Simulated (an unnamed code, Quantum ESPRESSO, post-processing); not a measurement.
# 1T-TiO2, 2 layers, AB stacking in a field-effect set-up, part 4 of 9

How rigid are the bands of 1T-TiO2, 2 layers, AB stacking under field-effect doping?

Quantum ESPRESSO 7.5; plane-wave DFT, PBE, GBRV ultrasoft pseudopotentials; geometry by the unnamed code with PAW datasets.

So far. Step 3 (Self-consistent run: neutral sheet, no gate): The run needed 24 iterations to bring the estimated error under 1e-07 Ry. Step 6 (Band structure: neutral sheet, no gate): Along this path the valence top lies between K and Γ and the conduction bottom at Γ.

### 7. Self-consistent run: charge -0.0155 e against a gate

gate = .true. adds a charged plate at zgate that balances tot_charge; a barrier (block_1 to block_2, block_height) keeps the electrons off it, and dipfield leaves the far side free of field. Negative tot_charge adds electrons. The total energies that the log prints beside a gate are not used here.

g1.in reads:

```
&control
  prefix = 'g1'
  outdir = './out'
  pseudo_dir = './pseudo'
  calculation = 'scf'
  tprnfor = .true.
  tefield = .true.
  dipfield = .true.
  gate = .true.
/
&system
  ibrav = 0
  nat = 6
  ntyp = 2
  ecutwfc = 40
  ecutrho = 200
  occupations = 'smearing'
  smearing = 'fd'
  degauss = 0.004
  edir = 3
  emaxpos = 0.179911
  eopreg = 0.01
  eamp = 0.0
  zgate = 0.191911
  block = .true.
  block_1 = 0.125735
  block_2 = 0.258087
  block_height = 2.0
  tot_charge = -0.0155
  nbnd = 30
/
&electrons
  conv_thr = 1e-07
  mixing_beta = 0.4
  electron_maxstep = 120
  mixing_mode = 'local-TF'
  startingpot = 'file'
/
ATOMIC_SPECIES
  O   15.9990  o_pbe_v1.2.uspp.F.UPF
  Ti  47.8670  ti_pbe_v1.4.uspp.F.UPF
CELL_PARAMETERS angstrom
  2.97899948869649 -0.00000000000000 -0.00000000000000
  -1.48949974434824 2.57988923507201 0.00000000000000
  -0.00000000000000 0.00000000000000 30.22238424610000
ATOMIC_POSITIONS crystal
  O   0.666666666667 0.333333333333 0.393906882657
  Ti  0.000000000000 0.000000000000 0.425961922492
  O   0.333333333333 0.666666666667 0.457777996127
  O   -0.000000000000 0.000000000000 0.542222005052
  Ti  0.333333333333 0.666666666667 0.574038074779
  O   0.666666666667 0.333333333333 0.606093118894
K_POINTS automatic
  12 12 1 0 0 0
```

On the command line:

```sh
$ cp -r out/g0.save out/g1.save
$ OMP_NUM_THREADS=1 mpirun -n 4 pw.x -nk 4 -in g1.in > g1.out
```

The program printed:

```text
[banner, memory and clock lines left out]
Program PWSCF v.7.5 starts
[citation notice left out]

[...]
Message from routine setup:
[...]
bravais-lattice index     =            0
     lattice parameter (alat)  =       5.6295  a.u.
     unit-cell volume          =    1567.4612 (a.u.)^3
     number of atoms/cell      =            6
     number of atomic types    =            2
     number of electrons       =        48.02
     number of Kohn-Sham states=           30
     kinetic-energy cutoff     =      40.0000  Ry
     charge density cutoff     =     200.0000  Ry
     scf convergence threshold =      1.0E-07
     mixing beta               =       0.4000
     number of iterations used =            8  local-TF  mixing
     Exchange-correlation=  SLA  PW   PBX  PBC
                           (   1   4   3   4   0   0   0)

[...]
PseudoPot. # 1 for O  read from file:
     ./pseudo/o_pbe_v1.2.uspp.F.UPF
     Pseudo is Ultrasoft + core correction, Zval =  6.0
     Generated by new atomic code, or converted to UPF format
     Using radial grid of  737 points,  5 beta functions with:
                l(1) =   0
                l(2) =   0
                l(3) =   1
                l(4) =   1
                l(5) =   2
     Q(r) pseudized with  8 coefficients,  rinner =    0.900   0.900   0.900
                                                       0.900   0.900

     PseudoPot. # 2 for Ti read from file:
     ./pseudo/ti_pbe_v1.4.uspp.F.UPF
     Pseudo is Ultrasoft + core correction, Zval = 12.0
     Generated by new atomic code, or converted to UPF format
     Using radial grid of  851 points,  6 beta functions with:
                l(1) =   0
                l(2) =   0
                l(3) =   1
                l(4) =   1
                l(5) =   2
                l(6) =   2
     Q(r) pseudized with  6 coefficients,  rinner =    1.000   1.000   1.000
                                                       1.000   1.000

     atomic species   valence    mass     pseudopotential
     O                 6.00    15.99900     O ( 1.00)
     Ti               12.00    47.86700     Ti( 1.00)

      6 Sym. Ops. (no inversion) found ( 6 have fractional translation)

                                    s                        frac. trans.

      isym =  1     identity

 cryst.   s( 1) = (     1          0          0      )
                  (     0          1          0      )
                  (     0          0          1      )

 cart.    s( 1) = (  1.0000000 -0.0000000  0.0000000 )
                  (  0.0000000  1.0000000  0.0000000 )
                  (  0.0000000  0.0000000  1.0000000 )

      isym =  2     120 deg rotation - cryst. axis [0,0,1]

 cryst.   s( 2) = (     0          1          0      )
                  (    -1         -1          0      )
                  (     0          0          1      )

 cart.    s( 2) = ( -0.5000000 -0.8660254  0.0000000 )
                  (  0.8660254 -0.5000000  0.0000000 )
                  (  0.0000000  0.0000000  1.0000000 )

      isym =  3     120 deg rotation - cryst. axis [0,0,-1]

 cryst.   s( 3) = (    -1         -1          0      )
                  (     1          0          0      )
                  (     0          0          1      )

 cart.    s( 3) = ( -0.5000000  0.8660254  0.0000000 )
                  ( -0.8660254 -0.5000000  0.0000000 )
                  (  0.0000000  0.0000000  1.0000000 )

      isym =  4     inv. 180 deg rotation - cart. axis [1,0,0]

 cryst.   s( 4) = (    -1          0          0      )
                  (     1          1          0      )
                  (     0          0          1      )

 cart.    s( 4) = ( -1.0000000  0.0000000  0.0000000 )
                  (  0.0000000  1.0000000  0.0000000 )
                  (  0.0000000  0.0000000  1.0000000 )

      isym =  5     inv. 180 deg rotation - cryst. axis [0,1,0]

 cryst.   s( 5) = (     1          1          0      )
                  (     0         -1          0      )
                  (     0          0          1      )

 cart.    s( 5) = (  0.5000000  0.8660254  0.0000000 )
                  (  0.8660254 -0.5000000  0.0000000 )
                  (  0.0000000  0.0000000  1.0000000 )

      isym =  6     inv. 180 deg rotation - cryst. axis [1,1,0]

 cryst.   s( 6) = (     0         -1          0      )
                  (    -1          0          0      )
                  (     0          0          1      )

 cart.    s( 6) = (  0.5000000 -0.8660254  0.0000000 )
                  ( -0.8660254 -0.5000000  0.0000000 )
                  (  0.0000000  0.0000000  1.0000000 )

[...]
number of k points=    19  Fermi-Dirac smearing, width (Ry)=  0.0040
[...]
Dense  grid:    74813 G-vectors     FFT dimensions: (  27,  27, 270)

     Smooth grid:    53593 G-vectors     FFT dimensions: (  24,  24, 240)

     Adding charged plate to compensate the charge of the system - add_gatefield
     see PRB 89, 245406 (2014), works only for 2D systems perpendicular to z
                                i.e. 3rd lattice vector is (0,0,c)

        prefactor of the potential in [Ha a.u.]:    -0.003548
               position of the gate within cell:     0.19191
         ion-gate + gate-gate contribution to the total energy:    -4.029532
                         gate-gate contribution:     0.000524

[...]
total energy              =    -371.64600799 Ry
     estimated scf accuracy    <       0.00000099 Ry

     iteration # 16     ecut=    40.00 Ry     beta= 0.40
[...]
[...]
------------------
[...]
negative rho (up, down):  8.328E-03 0.000E+00

[...]
Dipole               -0.1700 Ry au,         -0.4320 Debye
[...]
total energy              =    -371.64600809 Ry
     estimated scf accuracy    <       0.00000058 Ry

     iteration # 17     ecut=    40.00 Ry     beta= 0.40
[...]
[...]
------------------
[...]
negative rho (up, down):  8.286E-03 0.000E+00

[...]
Dipole               -0.1708 Ry au,         -0.4341 Debye
[...]
End of self-consistent calculation

          k = 0.0000 0.0000 0.0000 (  6715 PWs)   bands (ev):

   -59.9570 -59.8712 -36.2368 -36.1496 -35.9475 -35.9475 -35.8606 -35.8606
   -21.1295 -20.9849 -19.3467 -19.1756  -7.6452  -7.3281  -7.3281  -7.2241
    -7.2241  -7.0580  -4.6547  -3.8851  -3.8851  -3.8766  -3.7682  -3.7682
    -0.9379  -0.9379  -0.8458  -0.8458   0.7564   0.8864

     occupation numbers
     1.0000   1.0000   1.0000   1.0000   1.0000   1.0000   1.0000   1.0000
     1.0000   1.0000   1.0000   1.0000   1.0000   1.0000   1.0000   1.0000
     1.0000   1.0000   1.0000   1.0000   1.0000   1.0000   1.0000   1.0000
     0.2206   0.2206   0.0496   0.0496   0.0000   0.0000

          k = 0.0000 0.0962 0.0000 (  6705 PWs)   bands (ev):

   -59.9520 -59.8662 -36.2279 -36.1407 -35.9898 -35.9554 -35.9029 -35.8685
   -21.0363 -20.8926 -19.3915 -19.2256  -7.5798  -7.3701  -7.2604  -7.2563
    -7.1515  -6.9446  -4.4945  -4.2296  -4.1229  -4.0415  -3.9222  -3.7593
    -0.8382  -0.7704  -0.7445  -0.6772   0.7311   0.8577

     occupation numbers
     1.0000   1.0000   1.0000   1.0000   1.0000   1.0000   1.0000   1.0000
     1.0000   1.0000   1.0000   1.0000   1.0000   1.0000   1.0000   1.0000
     1.0000   1.0000   1.0000   1.0000   1.0000   1.0000   1.0000   1.0000
     0.0434   0.0129   0.0080   0.0023   0.0000   0.0000

[...]
the Fermi energy is    -1.0066 ev

!    total energy              =    -371.64600814 Ry
     estimated scf accuracy    <       0.00000006 Ry
     smearing contrib. (-TS)   =      -0.00025265 Ry
     internal energy E=F+TS    =    -371.64575549 Ry

     The total energy is F=E-TS. E is the sum of the following terms:
     one-electron contribution =   -5491.41766774 Ry
     hartree contribution      =    2748.61928725 Ry
     xc contribution           =     -65.25796322 Ry
     ewald contribution        =    2440.43988670 Ry
     electric field correction =       0.00023386 Ry
     gate field correction     =      -4.02953233 Ry

     convergence has been achieved in  17 iterations

     negative rho (up, down):  8.286E-03 0.000E+00

     Forces acting on atoms (cartesian axes, Ry/au):

     atom    1 type  1   force =     0.00000000    0.00000000   -0.00651181
     atom    2 type  2   force =     0.00000000    0.00000000    0.00153805
     atom    3 type  1   force =     0.00000000    0.00000000   -0.00138350
     atom    4 type  1   force =     0.00000000    0.00000000   -0.00101186
     atom    5 type  2   force =     0.00000000    0.00000000    0.00516230
     atom    6 type  1   force =     0.00000000    0.00000000    0.00220682
     The non-local contrib.  to forces
     atom    1 type  1   force =     0.00000000    0.00000000    0.79297554
     atom    2 type  2   force =    -0.00000000    0.00000000   -0.00142949
     atom    3 type  1   force =     0.00000000   -0.00000000   -0.81891465
     atom    4 type  1   force =     0.00000000    0.00000000    0.80988243
     atom    5 type  2   force =     0.00000000   -0.00000000   -0.00019266
     atom    6 type  1   force =     0.00000000    0.00000000   -0.81589915
     The ionic contribution  to forces
     atom    1 type  1   force =    -0.00000000    0.00000000  -79.86303813
     atom    2 type  2   force =    -0.00000000    0.00000000  -92.74434445
     atom    3 type  1   force =     0.00000000   -0.00000000  -12.93034555
     atom    4 type  1   force =    -0.00000000    0.00000000   12.93034675
     atom    5 type  2   force =     0.00000000   -0.00000000   92.74434199
     atom    6 type  1   force =    -0.00000000    0.00000000   79.86303940
     The local contribution  to forces
     atom    1 type  1   force =    -0.00000000    0.00000000   79.02442899
     atom    2 type  2   force =     0.00000000    0.00000000   92.66925558
     atom    3 type  1   force =     0.00000000   -0.00000000   13.70845579
     atom    4 type  1   force =     0.00000000    0.00000000  -13.76707360
     atom    5 type  2   force =     0.00000000   -0.00000000  -92.79094098
     atom    6 type  1   force =    -0.00000000    0.00000000  -79.07160502
     The core correction contribution to forces
     atom    1 type  1   force =    -0.00000000    0.00000000   -0.00294558
     atom    2 type  2   force =    -0.00000000    0.00000000    0.00009634
     atom    3 type  1   force =     0.00000000   -0.00000000    0.00316047
     atom    4 type  1   force =    -0.00000000    0.00000000   -0.00310355
     atom    5 type  2   force =    -0.00000000    0.00000000   -0.00022283
     atom    6 type  1   force =    -0.00000000    0.00000000    0.00308806
     The Hubbard contrib.    to forces
     atom    1 type  1   force =     0.00000000    0.00000000    0.00000000
     atom    2 type  2   force =     0.00000000    0.00000000    0.00000000
     atom    3 type  1   force =     0.00000000    0.00000000    0.00000000
     atom    4 type  1   force =     0.00000000    0.00000000    0.00000000
     atom    5 type  2   force =     0.00000000    0.00000000    0.00000000
     atom    6 type  1   force =     0.00000000    0.00000000    0.00000000
     The SCF correction term to forces
     atom    1 type  1   force =     0.00000000    0.00000000    0.00019707
     atom    2 type  2   force =    -0.00000000    0.00000000   -0.00026070
     atom    3 type  1   force =    -0.00000000   -0.00000000   -0.00017038
     atom    4 type  1   force =     0.00000000    0.00000000   -0.00030315
     atom    5 type  2   force =    -0.00000000    0.00000000   -0.00082261
     atom    6 type  1   force =    -0.00000000   -0.00000000   -0.00021625

     Gate contribution to forces:
     atom    1 type  1   force =     0.00000000    0.00000000    0.02537908
     atom    2 type  2   force =     0.00000000    0.00000000    0.04529832
     atom    3 type  1   force =     0.00000000    0.00000000    0.01993959
     atom    4 type  1   force =     0.00000000    0.00000000    0.01274804
     atom    5 type  2   force =     0.00000000    0.00000000    0.02007695
     atom    6 type  1   force =     0.00000000    0.00000000    0.00730855

     Total force =     0.008901     Total SCF correction =     0.000975
     SCF correction compared to forces is large: reduce conv_thr to get better values

[...]
```

This step gave:

- Fermi energy: -1.007 eV

The run needed 17 iterations to bring the estimated error under 1e-07 Ry.

### 8. Valence density

g1.rho.in reads:

```
&inputpp
  prefix = 'g1'
  outdir = './out'
  filplot = 'g1.rho.dat'
  plot_num = 0
/
```

On the command line:

```sh
$ OMP_NUM_THREADS=1 mpirun -n 4 pp.x -in g1.rho.in > g1.rho.out
```

Read from the output:

| Quantity | Value |
| --- | --- |
| electrons by integration | 48.02 e |

The density integrates to 48.016 electrons, as the 48.02 of the input ask.

### 9. Electrostatic potential

The potential should show the barrier, the kink at the plate, the step of the dipole correction and a flat far side.

g1.pot.in reads:

```
&inputpp
  prefix = 'g1'
  outdir = './out'
  filplot = 'g1.pot.dat'
  plot_num = 11
/
```

On the command line:

```sh
$ OMP_NUM_THREADS=1 mpirun -n 4 pp.x -in g1.pot.in > g1.pot.out
```

The program printed:

```text
[banner, memory and clock lines left out]
Program POST-PROC v.7.5 starts
[citation notice left out]

[...]
./out/g1.save/

[...]
negative rho (up, down):  8.286E-03 0.000E+00

     Adding external electric field

     Computed dipole along edir(3) :
        Dipole               -0.1708 Ry au,         -0.4341 Debye
        Dipole field         -0.0014 Ry au,

        Potential amp.        0.1548 Ry
        Total length         56.5409 bohr

     Calling punch_plot, plot_num =  11

     Adding external electric field

     Computed dipole along edir(3) :
        Dipole               -0.1708 Ry au,         -0.4341 Debye
        Dipole field         -0.0014 Ry au,

        Potential amp.        0.1548 Ry
        Total length         56.5409 bohr

     Writing data to file  g1.pot.dat
     Message from routine chdens:
     namelist plot not found or invalid, exiting
```

Electrostatic potential energy of an electron, with the sawtooth; zero at the Fermi level. The potential energy, planar mean by z:

z (Å), potential energy, planar mean (eV) and a bar from the least value:
```
        0        5.8 ###############
        1        5.8 ###############
        2        5.8 ###############
        3        5.8 ###############
        4       23.8 #########################
        5       33.0 ##############################
        6       30.9 #############################
        7       31.3 #############################
        8        4.4 ##############
        9        4.8 ##############
       10        5.1 ##############
       11        4.4 ##############
       12      -11.3 #####
       13      -19.9 
       14       -7.5 #######
       15        5.1 ##############
       16       -1.7 ##########
       17      -16.1 ##
       18      -12.2 ####
       19        3.4 #############
       20        5.7 ###############
       21        5.8 ###############
       22        5.8 ###############
       23        5.8 ###############
       24        5.8 ###############
       25        5.8 ###############
       26        5.8 ###############
       27        5.8 ###############
       28        5.8 ###############
       29        5.8 ###############
       30        5.8 ###############
```

### 10. Induced charge

The planar mean oscillates, so the rows of the table below give means over windows of 1 Å about each position, cut where the curve ends. Its maxima inside the range that stand out by 2 % of the span (Å: e/Å³): 11.3: 0.00139, 12.1: 6.6e-4, 13.2: 2.6e-4, 15.8: 2.2e-4, 17.7: 6.2e-5. Its minima: 11.9: 5.4e-4, 12.9: -2.7e-4, 14.4: -2.8e-4, 17.3: -5.6e-5.

Table of planar mean by z; means over each step:

| z (Å) | planar mean (e/Å³) |
| --- | --- |
| 7 | -9.6e-8 |
| 8 | 6.5e-7 |
| 9 | 1.7e-5 |
| 10 | 1.9e-4 |
| 11 | 0.00104 |
| 12 | 6.2e-4 |
| 13 | 1.0e-4 |
| 14 | -1.2e-4 |
| 15 | -6.3e-5 |
| 16 | 1.5e-4 |
| 17 | 4.8e-5 |
| 18 | 3.1e-5 |
| 19 | -4.4e-6 |
| 20 | 4.9e-7 |
| 21 | 1.9e-7 |
| 22 | 0 |

The running integral, electrons below z by z:

| z (Å) | running integral, electrons below z (e/Å²) |
| --- | --- |
| 8 | -1.2e-7 |
| 9 | 4.8e-6 |
| 10 | 7.3e-5 |
| 11 | 6.7e-4 |
| 12 | 0.00165 |
| 13 | 0.00189 |
| 14 | 0.00196 |
| 15 | 0.00176 |
| 16 | 0.00189 |
| 17 | 0.00199 |
| 18 | 0.00201 |
| 19 | 0.00202 |
| 20 | 0.00202 |
| 21 | 0.00202 |
| 22 | 0.00202 |
| 23 | 0.00202 |
| 24 | 0.00202 |
| 25 | 0.00202 |
| 26 | 0.00202 |
| 27 | 0.00202 |
| 28 | 0.00202 |
| 29 | 0.00202 |
| 30 | 0.00202 |

(Part 4 of 9 ends here.)

[Logs are printed without paths, hosts, clocks, repeated set-up lines and the standing remarks that a program may print on its own settings, such as how far it seeks lower states.]

[Hosts, paths, dates, database ids (printed as entryN), source tags and the programs' standing remarks are cut or masked in the printed files.]

[Maps of the electrostatic potential energy from the unnamed code leave out the sawtooth potential of an applied field or a dipole correction, so their vacuum need not be flat; planar profiles and work functions include it.]
